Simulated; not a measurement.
**A single-molecule junction: meta-phenylene with thiolate ends, between Au (111) faces with pyramids**

Aim: how well does this molecule conduct, and through which levels?

Main program and level: unnamed code; DFT PBE, plane waves, PAW; relaxation of a junction, electrodes held but for their tips, in the first sound run; inputs show where later runs differ.

**1. Set-up**

The cell holds 101 atoms: 89 Au, 2 S, 6 C and 4 H. Cell: a = 8.825 Å, b = 8.825 Å, c = 36.789 Å, α = 90.0°, β = 90.0°, γ = 60.0°. Electrodes: Au (111) 3x3 face with a four-atom pyramid; the apex atoms were set 8.304 Å apart; the free molecule is Sc1cccc(S)c1. Regions: lower lead, 49 atoms (49 Au); bridge, 12 atoms (2 S, 6 C and 4 H); upper lead, 40 atoms (40 Au). The structure is stacked along c, and the current runs across the ab planes.

**2. Relaxation of the scattering region**

The bridge and the electrodes' tips relax, while 81 atoms stay at the lead's spacing, so that the ends still repeat as a lead.

Input file input.yaml:

```yaml
crystal:
  lattice:
    - [8.8246926292, 0.0, 0.0]
    - [4.4123463146, 7.6424079975, 0.0]
    - [0.0, 0.0, 36.7890126037]
  atoms:
    - { symbol: Au, position: [0.5, 0.5, 0.0] }
    - { symbol: Au, position: [0.5, 0.833333333, 0.0] }
    - { symbol: Au, position: [0.5, 0.166666667, 0.0] }
    - { symbol: Au, position: [0.833333333, 0.5, 0.0] }
    - { symbol: Au, position: [0.833333333, 0.833333333, 0.0] }
    - { symbol: Au, position: [0.833333333, 0.166666667, 0.0] }
    - { symbol: Au, position: [0.166666667, 0.5, 0.0] }
    - { symbol: Au, position: [0.166666667, 0.833333333, 0.0] }
    - { symbol: Au, position: [0.166666667, 0.166666667, 0.0] }
    - { symbol: Au, position: [0.611111111, 0.611111111, 0.065285175] }
    - { symbol: Au, position: [0.611111111, 0.944444444, 0.065285175] }
    - { symbol: Au, position: [0.611111111, 0.277777778, 0.065285175] }
    - { symbol: Au, position: [0.944444444, 0.611111111, 0.065285175] }
    - { symbol: Au, position: [0.944444444, 0.944444444, 0.065285175] }
    - { symbol: Au, position: [0.944444444, 0.277777778, 0.065285175] }
    - { symbol: Au, position: [0.277777778, 0.611111111, 0.065285175] }
    - { symbol: Au, position: [0.277777778, 0.944444444, 0.065285175] }
    - { symbol: Au, position: [0.277777778, 0.277777778, 0.065285175] }
    - { symbol: Au, position: [0.722222222, 0.722222222, 0.13057035] }
    - { symbol: Au, position: [0.722222222, 0.055555556, 0.13057035] }
    - { symbol: Au, position: [0.722222222, 0.388888889, 0.13057035] }
    - { symbol: Au, position: [0.055555556, 0.722222222, 0.13057035] }
    - { symbol: Au, position: [0.055555556, 0.055555556, 0.13057035] }
    - { symbol: Au, position: [0.055555556, 0.388888889, 0.13057035] }
    - { symbol: Au, position: [0.388888889, 0.722222222, 0.13057035] }
    - { symbol: Au, position: [0.388888889, 0.055555556, 0.13057035] }
    - { symbol: Au, position: [0.388888889, 0.388888889, 0.13057035] }
    - { symbol: Au, position: [0.833333333, 0.833333333, 0.195855525] }
    - { symbol: Au, position: [0.833333333, 0.166666667, 0.195855525] }
    - { symbol: Au, position: [0.833333333, 0.5, 0.195855525] }
[... 65 atom lines left out ...]
    - { symbol: Au, position: [0.055555556, 0.722222222, 0.934714825] }
    - { symbol: Au, position: [0.055555556, 0.055555556, 0.934714825] }
    - { symbol: Au, position: [0.055555556, 0.388888889, 0.934714825] }
    - { symbol: Au, position: [0.388888889, 0.722222222, 0.934714825] }
    - { symbol: Au, position: [0.388888889, 0.055555556, 0.934714825] }
    - { symbol: Au, position: [0.388888889, 0.388888889, 0.934714825] }
kpoints:
  mp_grid: { grid: [2, 2, 1] }
scf:
  occupations: { method: fermi_dirac, width: 0.1 }
hamiltonian:
  xc: pbe
relax:
  constraints:
    - { sites: [0, 1, 2, 3, 4, 5, 6, 7, 8, 9, 10, 11, 12, 13, 14, 15, 16, 17, 18, 19, 20, 21, 22, 23, 24, 25, 26, 27, 28, 29, 30, 31, 32, 33, 34, 35, 36, 37, 38, 39, 40, 41, 42, 43, 44, 65, 66, 67, 68, 69, 70, 71, 72, 73, 74, 75, 76, 77, 78, 79, 80, 81, 82, 83, 84, 85, 86, 87, 88, 89, 90, 91, 92, 93, 94, 95, 96, 97, 98, 99, 100] }
  f_tol: 0.05
  max_steps: 35
```

On the command line:

```sh
dft run input.yaml --threads 16 --pin off --max-ram 61440MiB --backend cuda --events-out ev --progress --plain --runs-dir out
```

Numbers of over 12 decimals in the logs are rounded to 6 here.

The program printed:

```text
Warning: the atoms were moved onto the symmetric positions of the space group found under crystal.symmetry.tolerance 1.0e-5 (fractional; no operation is sought that the atoms, as they stand in a round, miss by more than twice it, and no atom is moved by as much as it), and the run uses the moved positions. Before a round's move an operation carried an atom to 1.46e-5 Å from where it should land, the largest such dist [...]
[...]
SCF 1 converged in 9 iterations: F = -1173650.579123 eV  dr2 = 1.80e-5
[...]
SCF 2 converged in 6 iterations: F = -1173651.296578 eV  dr2 = 1.65e-5
[...]
SCF 3 converged in 7 iterations: F = -1173651.485075 eV  dr2 = 2.12e-6
[...]
SCF 4 converged in 6 iterations: F = -1173651.537711 eV  dr2 = 1.65e-6
[...]
SCF 5 converged in 6 iterations: F = -1173651.555107 eV  dr2 = 1.61e-6
[...]
SCF 6 converged in 7 iterations: F = -1173651.558917 eV  dr2 = 6.66e-8
[...]
SCF 7 converged in 8 iterations: F = -1173651.561227 eV  dr2 = 2.46e-8
[...]
SCF 8 converged in 8 iterations: F = -1173651.563165 eV  dr2 = 3.00e-8
[...]
SCF 9 converged in 8 iterations: F = -1173651.564587 eV  dr2 = 3.38e-8
[...]
SCF converged after 8 iterations
[...]
- { symbol: Au, position: [0.611111, 0.277778, 0.261141] }
    - { symbol: Au, position: [0.611111111, 0.611111, 0.261141] }
    - { symbol: Au, position: [0.393264, 0.380156, 0.321065] }
    - { symbol: Au, position: [0.714838, 0.391454, 0.322495] }
    - { symbol: Au, position: [0.390360, 0.729996, 0.320387] }
    - { symbol: Au, position: [0.479003, 0.515112, 0.378696] }
    - { symbol: S, position: [0.329068, 0.627764, 0.431929] }
    - { symbol: C, position: [0.478343, 0.550101, 0.468524] }
    - { symbol: C, position: [0.637871, 0.549857, 0.468656] }
    - { symbol: C, position: [0.740455, 0.500000, 0.500000] }
    - { symbol: C, position: [0.687728, 0.450143, 0.531344] }
    - { symbol: C, position: [0.528443, 0.449899, 0.531476] }
    - { symbol: C, position: [0.424679, 0.500000, 0.500000] }
    - { symbol: S, position: [0.456832, 0.372236, 0.568071] }
    - { symbol: H, position: [0.679447, 0.590398, 0.444455] }
    - { symbol: H, position: [0.864029, 0.500000, 0.500000] }
    - { symbol: H, position: [0.769844, 0.409602, 0.555545] }
    - { symbol: H, position: [0.301228, 0.500000, 0.500000] }
    - { symbol: Au, position: [0.494115, 0.484888, 0.621304] }
    - { symbol: Au, position: [0.606291, 0.608546, 0.677505] }
    - { symbol: Au, position: [0.273419, 0.619844, 0.678935] }
    - { symbol: Au, position: [0.620355, 0.270004, 0.679613] }
    - { symbol: Au, position: [0.388889, 0.388889, 0.738859] }
    - { symbol: Au, position: [0.388889, 0.722222, 0.738859] }
    - { symbol: Au, position: [0.388889, 0.055556, 0.738859] }
    - { symbol: Au, position: [0.722222, 0.388889, 0.738859] }
    - { symbol: Au, position: [0.722222, 0.722222, 0.738859] }
    - { symbol: Au, position: [0.722222, 0.055556, 0.738859] }
    - { symbol: Au, position: [0.055556, 0.388889, 0.738859] }
    - { symbol: Au, position: [0.055556, 0.722222, 0.738859] }
    - { symbol: Au, position: [0.055556, 0.055556, 0.738859] }
    - { symbol: Au, position: [0.500000, 0.500000, 0.804144] }
    - { symbol: Au, position: [0.500000, 0.833333, 0.804144] }
    - { symbol: Au, position: [0.500000, 0.166666667, 0.804144] }
    - { symbol: Au, position: [0.833333, 0.500000, 0.804144] }
    - { symbol: Au, position: [0.8333333335, 0.833333, 0.804144] }
    - { symbol: Au, position: [0.833333, 0.166666667, 0.804144] }
    - { symbol: Au, position: [0.166667, 0.500000, 0.804144] }
    - { symbol: Au, position: [0.166667, 0.833333, 0.804144] }
    - { symbol: Au, position: [0.166667, 0.166666667, 0.804144] }
    - { symbol: Au, position: [0.611111111, 0.611111, 0.869430] }
    - { symbol: Au, position: [0.6111111115, 0.944444, 0.869430] }
    - { symbol: Au, position: [0.611111, 0.277778, 0.869430] }
    - { symbol: Au, position: [0.944444, 0.611111, 0.869430] }
    - { symbol: Au, position: [0.944444, 0.944444, 0.869430] }
    - { symbol: Au, position: [0.944444444, 0.277778, 0.869430] }
    - { symbol: Au, position: [0.277778, 0.611111, 0.869430] }
    - { symbol: Au, position: [0.277778, 0.944444, 0.869430] }
    - { symbol: Au, position: [0.277778, 0.277778, 0.869430] }
    - { symbol: Au, position: [0.722222, 0.722222, 0.934715] }
    - { symbol: Au, position: [0.722222, 0.055556, 0.934715] }
    - { symbol: Au, position: [0.722222, 0.388889, 0.934715] }
    - { symbol: Au, position: [0.055556, 0.722222, 0.934715] }
    - { symbol: Au, position: [0.055556, 0.055556, 0.934715] }
    - { symbol: Au, position: [0.055556, 0.388889, 0.934715] }
    - { symbol: Au, position: [0.388889, 0.722222, 0.934715] }
    - { symbol: Au, position: [0.388889, 0.055556, 0.934715] }
    - { symbol: Au, position: [0.388889, 0.388889, 0.934715] }
```

Elapsed: 16 s, on 1 × NVIDIA GB200 with 16 threads of Arm Neoverse V2, shared host; peak memory 1.9 GiB; 44 s of CPU time.

This run has no spin polarisation although its electron count is odd.

Relaxation path:

| step | energy less that of the first step (eV) | largest force component (eV/Å) |
| --- | --- | --- |
| 1 | 0.0000 | 1.0859 |
| 2 | -0.7175 | 0.3567 |
| 3 | -0.9060 | 0.2645 |
| 4 | -0.9586 | 0.1500 |
| 5 | -0.9760 | 0.0667 |
| 6 | -0.9798 | 0.0271 |
| 7 | -0.9821 | 0.0249 |
| 8 | -0.9840 | 0.0475 |
| 9 | -0.9855 | 0.0490 |

The atoms that moved most (Å):

| atom | dx | dy | dz | length |
| --- | --- | --- | --- | --- |
| C54 | 0.515 | 0.057 | 0.027 | 0.519 |
| C52 | 0.515 | -0.057 | -0.027 | 0.519 |
| H60 | 0.503 | 0.093 | 0.050 | 0.514 |
| H58 | 0.503 | -0.093 | -0.050 | 0.514 |
| C55 | 0.505 | 0.051 | 0.025 | 0.509 |
| C51 | 0.505 | -0.051 | -0.025 | 0.509 |
| C56 | 0.506 | 0.000 | 0.000 | 0.506 |
| H59 | 0.506 | 0.000 | 0.000 | 0.506 |

This step gave:

```yaml
energy_at_zero_smearing: -1173650.8402 eV
```

The largest force component on a free atom ends at 0.049 eV/Å, under the limit of 0.05. The apex atoms end 8.93 Å apart, and their nearest bridge atoms lie at 2.29 Å (Au–S) and 2.29 Å (Au–S).

(Continued in part 2 of 3.)

[Logs are printed without paths, hosts, clocks, repeated set-up lines and the standing remarks that a program may print on its own settings, such as how far it seeks lower states.]

[Hosts, paths, dates, database ids (printed as entryN), source tags and the programs' standing remarks are cut or masked in the printed files.]
